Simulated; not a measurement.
# SiC (F-43m): Si_i (6-fold void), q = +3, part 2 of 2

How does the lattice of SiC (F-43m) respond to Si_i (6-fold void) at charge +3, and which states lie at the filling edge? The model is a cell of 54 host atoms with 1 Si put in.

Plane-wave PAW DFT, r2SCAN; relaxation and single points of a defect supercell at fixed charge in a uniform background.

So far. Step 2 (Geometry, r2SCAN): Among the atoms that came to bonding distance: Si1–Si55 2.38 Å (from 2.83); C2–Si55 1.84 Å (from 2.83); Si7–Si55 2.37 Å (from 2.83).

## (3) Levels and charges at this geometry

Level of this step: plane-wave PAW DFT, r2SCAN; single point of a charged defect supercell on the structure relaxed with r2SCAN.

This run also reports how far each state near the gap is spread, and the spin density at the nuclei.

Contents of qp3_M1.point/input.yaml:

```yaml
crystal:
  checkpoint: "../qp3_M1.relax.run"
  host: checkpoint
total_charge: 3
basis:
  ecutwfc: 500
  xc_grid: 2
hamiltonian:
  xc: r2scan
kpoints:
  mp_grid: { grid: [2, 2, 2], shift: [0.5, 0.5, 0.5] }
magnetization:
  spin_polarized: true
  initial_magnetization: 1
  spin_locking: { lock_magnetization: hard }
scf:
  occupations: { method: fixed }
  max_iter: 80
output:
  forces: true
  eigenvalues: true
  charged_corrections:
    epsilon: 7.01
    static_epsilon: 10.34
    defect_position: [0.208333, 0.208333, 0.708333]
  eigenstates: { localisation: true }
  populations: true
  efg: {}
  band_densities: [{ bands: [v1, v1] }, { bands: [c1, c1] }]
  write_density: true
  write_potential: true
  volumetric_format: npy
checkpoint:
  read: "../qp3_M1.relax.run"
  write: "../qp3_M1.point.run"
  compress: false
  write_wavefunctions: false
  write_every: 100000
```

The run is started by

```console
$ dft run input.yaml --threads 4 --pin off --max-ram 7536MiB --backend cpu --events-out ev --progress --plain --runs-dir out
```

Numbers of over 12 decimals in the logs are rounded to 6 here.

The program printed:

```text
[...]
Warning: at least one further symmetry operation maps every atom of the structure, as the run holds it, onto an atom to within 2.90e-5 (fractional), and is not used: no operation is sought that the atoms, as the run holds them, miss by more than 2.00e-5, [...]
[...]
crystal.checkpoint: the structure is that of <dir>, a `relax` run, at its step 10: its result, under r2scan at a charge of 3 e; 55 atoms read, 0 with a starting moment; crystal.structure_sha256 for this input is
[...]
Crystal: 55 atoms, lattice volume = 558.130 Å³
Basis set: ecut = 500 eV, 14163 PW (Γ), exchange–correlation on 144×144×144 points (8 copies of the dense FFT grid, shifted against one another)
Bands: 164, of which v1, the nominal top of the filled ones, is band 109 counted from 1 (108 counted from 0)
Symmetry: 1 space group operations
[...]
k-points: 4 of 8 (time reversal used)
[...]
Stability of the state it starts from, as read at its close in the collinear treatment: not read, because the mixer in use, unlike msr1, does not test its closes by its own steps (another_mixer); its run was given moments
Starting moments: Σ|m| = 1 μB on 55 of 55 sites; this step starts from the density that it was given
[...]
SCF iter   1: F=—  HF=-24731.245438 eV  |F-HF|=—  |Δ(HF+E_count)|=         —  Δρ=3.21e-7 (↑3.19e-7 ↓3.21e-7)  dr2=1.90e-9  dr2_τ=8.26e-12  dr2_m=5.70e-13  M=1.000 μB ∫|m|=1.051 μB  β_m=1.20  ethr=2.90e-12  ⟨swp⟩=3.5  Hψ=3068  notcnv=0
[...]
SCF iter   2: F=-24731.245438 eV  HF=-24731.245438 eV  |F-HF|=3.89e-10  |Δ(HF+E_count)|=  3.24e-10  Δρ=2.41e-7 (↑2.41e-7 ↓2.41e-7)  dr2=1.05e-9  dr2_τ=4.69e-12  dr2_m=5.80e-14  M=1.000 μB ∫|m|=1.051 μB  ethr=1.00e-12  ⟨swp⟩=5.5  Hψ=5006  notcnv=0
SCF 1 converged in 2 iterations: F = -24731.245438 eV  dr2 = 1.05e-9
[...]
this state was not tested for a lower state beside it, because the mixer in use, unlike msr1, does not test its closes by its own steps (another_mixer; see scf.mixing.algorithm and scf.lower_state_search)
SCF converged after 2 iterations
Magnetization: 1.0000 μB (109.0000 up, 108.0000 down)
Absolute magnetization: 1.0548 μB (∫|ρ↑−ρ↓|, with the PAW one-centre terms)
[...]
Per-site moments (μB) at R_I (Å): [(0.0067022, 0.747172), (0.00402489, 0.757359), (0.00929932, 0.773207), [... 52 left out ...]
Free energy (F): -24731.245438 eV
[...]
Internal energy: -24731.245438 eV  (E = F + TS)
E sigma→0 (E₀):  -24731.245438 eV
Fermi energy:    11.797015 (↑ 11.949045, ↓ 9.516483) eV
[...]
--- Forces (eV/Å), atoms counted from 1 ---
  atom   1  Si    -0.00118829     0.00497759     0.00076780
  atom   2  C      0.00476086     0.00437159    -0.00259049
  [... 3 atoms left out ...]
  atom   6  C     -0.00776257    -0.00847221    -0.00293900
  [... 4 atoms left out ...]
  atom  11  Si    -0.00204640    -0.01432610     0.00353827
  atom  12  C      0.00310259    -0.00687117     0.00869955
  [... 10 atoms left out ...]
  atom  23  Si    -0.01548175    -0.00286691     0.00353693
  atom  24  C     -0.00794774     0.00275155     0.01004074
  [... 2 atoms left out ...]
  atom  27  Si    -0.00389709    -0.00451747    -0.00858330
  atom  28  C      0.01316308     0.01256518     0.00356656
  atom  29  Si     0.00484336     0.00348034     0.01383580
  [... 25 atoms left out ...]
  atom  55  Si     0.01459649     0.01344917    -0.01511977
  max |Σ_I F_I| component: 7.11e-3 eV/Å
--- PAW observables at the nuclei: V_zz in 10²¹ V/m², potentials from the cell's mean, atoms counted from 1 ---
  [... 2 lines on atoms farther from the defect left out ...]
  atom   2  C  V_zz =    +0.137354   η = 0.0836   by run symmetry: allowed
            electrostatic potential = -417.513494 V   contact ρ = 865.095208 e/Å³   contact ρ_s (e/Å³): all electrons +0.302095, valence +0.279160
  [... 6 lines on atoms farther from the defect left out ...]
  atom   6  C  V_zz =    +0.135549   η = 0.0433   by run symmetry: allowed
[...]
atom  11  Si V_zz =    -6.531783   η = 0.5526   by run symmetry: allowed
[...]
atom  12  C  V_zz =    +0.132826   η = 0.1086   by run symmetry: allowed
[...]
atom  23  Si V_zz =    -6.530664   η = 0.5526   by run symmetry: allowed
[...]
atom  24  C  V_zz =    +0.132528   η = 0.1137   by run symmetry: allowed
[...]
atom  27  Si V_zz =    -0.644414   η = 0.0350   by run symmetry: allowed
[...]
atom  28  C  V_zz =    +0.267574   η = 0.6915   by run symmetry: allowed
[...]
atom  29  Si V_zz =    -6.460975   η = 0.5907   by run symmetry: allowed
[...]
atom  55  Si V_zz =    -0.399959   η = 0.0419   by run symmetry: allowed
[...]
--- Charged-cell corrections in eV (Makov–Payne, q = +3.000 e, ε = 7.010 of the electrons, 10.340 with the ions) ---
[...]
E_corr1          = +3.242705  (monopole, q²α_M/2εL)
  F Makov-Payne    = n/a  (the rows are of the electrons' constant alone; dft place-levels tells what screens the charge)
[...]
--- Band table (eV; the first three rows and the last of 8) ---
[...]
[... further k-points left out ...]
--- Löwdin populations: 55 sites ---
  site symbol       q [e]    m [muB]
     0     Si      2.8370     0.0364
     1      C      4.9593     0.0143
  [... 3 atoms left out ...]
     5      C      4.9661     0.0226
  [... 4 atoms left out ...]
    10     Si      2.8371     0.0363
    11      C      4.9591     0.0142
  [... 10 atoms left out ...]
    22     Si      2.8371     0.0363
    23      C      4.9591     0.0141
  [... 2 atoms left out ...]
    26     Si      2.8399     0.0158
    27      C      5.0076     0.0061
    28     Si      2.8329     0.0279
  [... 25 atoms left out ...]
    54     Si      2.7466     0.0717
  spilling = 0.011548 (of n_electrons = 217.000000)
--- Band densities, each state counted as filled ---
  window                                       electrons  max residual (eV)  cut levels
  bands: [v1, v1]                    1.000000 + 1.000000             4.0e-6           0
  bands: [c1, c1]                    1.000000 + 1.000000             8.8e-6           0
```

Elapsed: 47 s, on 4 threads of Arm Neoverse V2, shared host; peak memory 2.8 GiB; 3.1 min of CPU time.

States next to the filling edge at the first k-point, on the run's own zero (eigenstates.tsv). The participation number counts the atoms that a state is spread over, of 55; bands count from 0.

| spin | band | energy (eV) | occupation | participation | largest share on | share |
| --- | --- | --- | --- | --- | --- | --- |
| down | 102 | 8.818 | 1.00 | 35.6 | C4 | 0.04 |
| down | 103 | 8.911 | 1.00 | 28.0 | C52 | 0.09 |
| down | 104 | 8.974 | 1.00 | 37.3 | C52 | 0.06 |
| down | 105 | 8.974 | 1.00 | 37.3 | C52 | 0.06 |
| down | 106 | 9.516 | 1.00 | 31.7 | C50 | 0.07 |
| down | 107 | 9.517 | 1.00 | 31.6 | C46 | 0.07 |
| down | 108 | 12.156 | 0.00 | 32.6 | Si55 | 0.08 |
| down | 109 | 12.250 | 0.00 | 43.6 | Si55 | 0.05 |
| down | 110 | 12.251 | 0.00 | 43.7 | Si55 | 0.05 |
| down | 111 | 12.780 | 0.00 | 35.6 | Si55 | 0.08 |
| down | 112 | 13.058 | 0.00 | 43.7 | Si3 | 0.04 |
| up | 103 | 8.896 | 1.00 | 27.7 | C52 | 0.10 |
| up | 104 | 8.966 | 1.00 | 37.4 | C52 | 0.06 |
| up | 105 | 8.966 | 1.00 | 37.4 | C52 | 0.06 |
| up | 106 | 9.508 | 1.00 | 31.6 | C50 | 0.07 |
| up | 107 | 9.508 | 1.00 | 31.6 | C46 | 0.07 |
| up | 108 | 11.949 | 1.00 | 30.9 | Si55 | 0.08 |
| up | 109 | 12.142 | 0.00 | 43.0 | Si55 | 0.05 |
| up | 110 | 12.144 | 0.00 | 43.1 | Si55 | 0.05 |
| up | 111 | 12.669 | 0.00 | 35.1 | Si55 | 0.08 |
| up | 112 | 12.959 | 0.00 | 43.0 | Si3 | 0.05 |
| up | 113 | 12.960 | 0.00 | 43.0 | Si41 | 0.04 |

Valence electrons by atom (Löwdin), nearest atoms first, with the excess over far atoms of the same element, which can also hold differences between inequivalent host sites (the log counts sites from 0):

| atom | distance from the centre (Å) | electrons | excess |
| --- | --- | --- | --- |
| Si55 | 0.93 | 2.747 | -0.106 |
| C6 | 1.76 | 4.966 | -0.035 |
| C24 | 1.76 | 4.959 | -0.042 |
| C12 | 1.76 | 4.959 | -0.042 |
| Si29 | 1.98 | 2.833 | -0.020 |
| Si23 | 1.99 | 2.837 | -0.016 |
| Si11 | 1.99 | 2.837 | -0.016 |
| C2 | 2.76 | 4.959 | -0.042 |

The atoms' spheres hold 0.18 of the 1 μB, none over 0.02 μB.

Isotropic hyperfine couplings from the contact spin densities (Fermi contact term with core polarisation, no dipolar part), the largest:

| atom | isotope | distance from the centre (Å) | contact spin density (e/Å³) | A (MHz) |
| --- | --- | --- | --- | --- |
| Si55 | 29Si | 0.93 | 0.837 | -110.2 |
| C6 | 13C | 1.76 | 0.342 | 56.9 |
| C2 | 13C | 2.76 | 0.302 | 50.3 |
| C12 | 13C | 1.76 | 0.301 | 50.1 |
| C24 | 13C | 1.76 | 0.300 | 50.0 |
| Si3 | 29Si | 4.75 | 0.254 | -33.5 |
| Si41 | 29Si | 3.62 | 0.254 | -33.4 |
| Si17 | 29Si | 3.62 | 0.254 | -33.4 |
| C32 | 13C | 4.20 | 0.139 | 23.1 |
| C44 | 13C | 4.20 | 0.139 | 23.1 |

Spin density in the ab plane at fractional z = 0.708, through the centre, with atoms of Si and C within 0.45 Å of it.

Values in units of 1e-3 e/Å³, 13 rows by 16 columns, each cell a mean:
```
 0.8  1.1  1.4  3.0  4.0  1.7  1.5  4.0  5.1  8.0  5.0  0.6  1.5  2.4  2.6  1.4
 0.2  1.1  1.5  2.1  3.3  1.8  0.1  3.1  3.9  4.4  3.8 -0.1  1.4  3.7  3.8  2.4
 0.2  0.6  1.2  0.9  1.0  0.4 -0.8  0.1  1.0  1.0  0.3 -0.7  0.2  2.0  2.8  1.8
 0.7  1.3  0.2 -0.1  0.3  0.0  0.1  0.1 -0.3  0.2  0.9  1.1 -0.1 -0.8  0.2  0.6
 2.0  2.1  1.1  0.7  1.2  1.0  0.4  0.3  0.7  1.9  2.2  1.1  0.2  1.3  5.3  4.9
 1.9  0.6  1.7  1.6  1.3  0.3  0.1  0.4  0.7  1.3  1.6  0.1  0.3  2.2  5.4  7.5
 0.4  0.1  4.1  3.3  2.0  0.4  0.4  1.1  0.6  0.5  0.4 -0.1  0.0  2.1  4.4  4.2
 0.4  0.0  5.4  3.4  2.0  0.7  0.7  1.0  0.3  0.2  0.3  0.2 -0.6 -0.3  1.6  2.3
 0.2  0.5  1.3  0.3 -0.3  0.4  0.6  0.8  0.2  0.5  1.0  0.1  0.0  1.0  1.9  1.6
 0.6  1.1  5.3  7.2  3.6 -0.4  1.5  2.9  1.7  1.3  1.1  0.3  0.6  1.8  3.9  3.8
 2.0  0.8  3.6  8.4  5.9  0.7  3.6  5.2  2.5  1.5  0.7 -0.2  0.5  1.4  1.9  2.2
 3.4  5.4  2.3  1.4  2.5  0.9  1.4  2.8  0.9  1.4  1.8  1.1  0.7  1.2  1.4  1.1
 1.2  3.6  3.3  0.8  0.6  0.2  0.1 -0.1  0.6  1.8  2.1  1.0  0.2  0.2  0.4  1.0
```
Columns run along a (9.2 Å), rows up along b (9.2 Å). Atoms in or near the plane, at fractional coordinates: Si at (0.00, 0.00), C at (0.09, 0.09), Si at (0.99, 0.35), C at (0.09, 0.41), Si at (0.00, 0.67), C at (0.08, 0.75), Si at (0.35, 0.99), C at (0.41, 0.09), Si at (0.35, 0.35), C at (0.42, 0.42), Si at (0.33, 0.67), C at (0.42, 0.75), Si at (0.67, 0.00), C at (0.75, 0.09) and more.

Valence density in the ab plane at fractional z = 0.708, through the centre, with atoms of Si and C within 0.45 Å of it. It is the smooth field of the valence electrons, not physical close to the nuclei.

Ten even steps from '0' (0.1 e/Å³) to '9' (1.7 e/Å³), each cell a mean:
```
01111111001111110012111210
22100001111100001221100011
34210001244200001343100002
46531000256520001366410001
48963101259852101379741001
47996311258985211369974212
36787531247886421257875311
13444431024454420124444310
01211121001211211012111110
11100001122100011221100011
23210001244200001343100001
35420000256520001366410001
47863101259852101379741001
47996311258985211379974211
35787421246886421257886311
23455431013444320124444310
12222222111211111012111210
22211112222100011221100011
33321112333200001343100001
36532112356420001366410001
47874212368852001379741001
37996322358984211369974211
24787432246875311257885311
12334321123443320124444310
```
Columns run along a (9.2 Å), rows up along b (9.2 Å). Atoms in or near the plane, at fractional coordinates: Si at (0.00, 0.00), C at (0.09, 0.09), Si at (0.99, 0.35), C at (0.09, 0.41), Si at (0.00, 0.67), C at (0.08, 0.75), Si at (0.35, 0.99), C at (0.41, 0.09), Si at (0.35, 0.35), C at (0.42, 0.42), Si at (0.33, 0.67), C at (0.42, 0.75), Si at (0.67, 0.00), C at (0.75, 0.09) and more.

Electrostatic potential energy in the ab plane at fractional z = 0.708, through the centre, with atoms of Si and C within 0.45 Å of it. With pseudopotentials it is smooth inside the atoms' cores, unlike the true potential.

Values in eV, 13 rows by 16 columns, each cell a mean:
```
-34  -4  10   8 -12 -36 -17   7  10  -2 -32 -30   2  11   3 -27
 -2   2  10  12   9  -2  -5   7  12  11   5  -3   4  11  11   7
 -3 -29  -3   9   8   5 -23 -14   8   8   8 -15 -24   5   8   8
 -9 -17 -16   0 -20 -14 -11 -24  -1 -13 -19  -7 -23  -6  -8 -25
-35  -2   9   6 -25 -41 -13   7   8 -12 -40 -26   4   9  -1 -35
 -9   1  10  12   6  -9  -5   8  12   9  -4 -10   5  11  11   2
  1 -11   6  10  10   5 -14  -3  11  11   9 -10  -9   9  10  10
 -1 -32 -21   3  -8  -6 -20 -31   0  -5  -5 -11 -35  -6  -5  -8
-19   1   0   3 -19 -37 -12   3   5 -18 -41 -19   2   5 -11 -37
-13   2   3   2   1 -13 -10   6  11   4 -18 -20   3  11   7  -9
  2  -4   3   0   3   3  -4   6  11  12   8  -2   2  11  12  10
 -1 -35 -18   4   3   1 -30 -24   5   4   4 -15 -36  -2   5   3
-16  -3  -5   2 -15 -16  -4  -7   3 -16 -32 -11  -8  -1  -9 -33
```
Columns run along a (9.2 Å; values clipped at the 3rd and 97th percentile), rows up along b (9.2 Å). Atoms in or near the plane, at fractional coordinates: Si at (0.00, 0.00), C at (0.09, 0.09), Si at (0.99, 0.35), C at (0.09, 0.41), Si at (0.00, 0.67), C at (0.08, 0.75), Si at (0.35, 0.99), C at (0.41, 0.09), Si at (0.35, 0.35), C at (0.42, 0.42), Si at (0.33, 0.67), C at (0.42, 0.75), Si at (0.67, 0.00), C at (0.75, 0.09) and more.

## (4) What came out

```json
{
 "charge": "+3",
 "total moment": "1.00 μB, locked in the input",
 "energy gained in the first finished relaxation of this state as set up": "12.05 eV, from the start as set up",
 "largest displacement from the places given at the start": "0.93 Å",
 "neighbours of Si55": "C 1.83, C 1.84, C 1.84, C 1.84, Si 2.37, Si 2.37, Si 2.37, Si 2.38, Si 2.38, Si 2.38 Å",
 "states at the filling edge": "highest filled above lowest empty"
}
```

In words: At charge +3 the cell relaxes by 12.05 eV from its start (a figure that depends in part on that start) in its first finished relaxation; after the last one (r2SCAN) atoms stand up to 0.93 Å from the places given at the start. The energy fell by 12.046 eV from the randomly displaced start; against the sites as typed, Si55 ends farthest off, by 0.93 Å, once the mean shift is taken out. Si55 ends 0.93 Å from where it was put, so the defect's name tells the start alone. Under r2SCAN at a 2×2×2 shifted mesh, the highest filled level lies above the lowest empty one, over k-points or spin channels, which fixed occupations don't describe. Under r2SCAN the spin or a carrier reads as spread out; as far as it is, those hyperfine couplings shrink as the cell grows and aren't those of a centre alone. What this leaves open: r2SCAN makes the gap too small and tends to spread out bound carriers.

[Logs are printed without paths, hosts, clocks, repeated set-up lines and the standing remarks that a program may print on its own settings, such as how far it seeks lower states.]

[Hosts, paths, dates, database ids (printed as entryN), source tags and the programs' standing remarks are cut or masked in the printed files.]

[A defect's name tells the site on which it was built; relaxed atoms can leave that site.]

[For some hosts the program warned that the k-mesh of the response run may be too coarse for force constants and the static dielectric constant; such warnings are not shown here.]
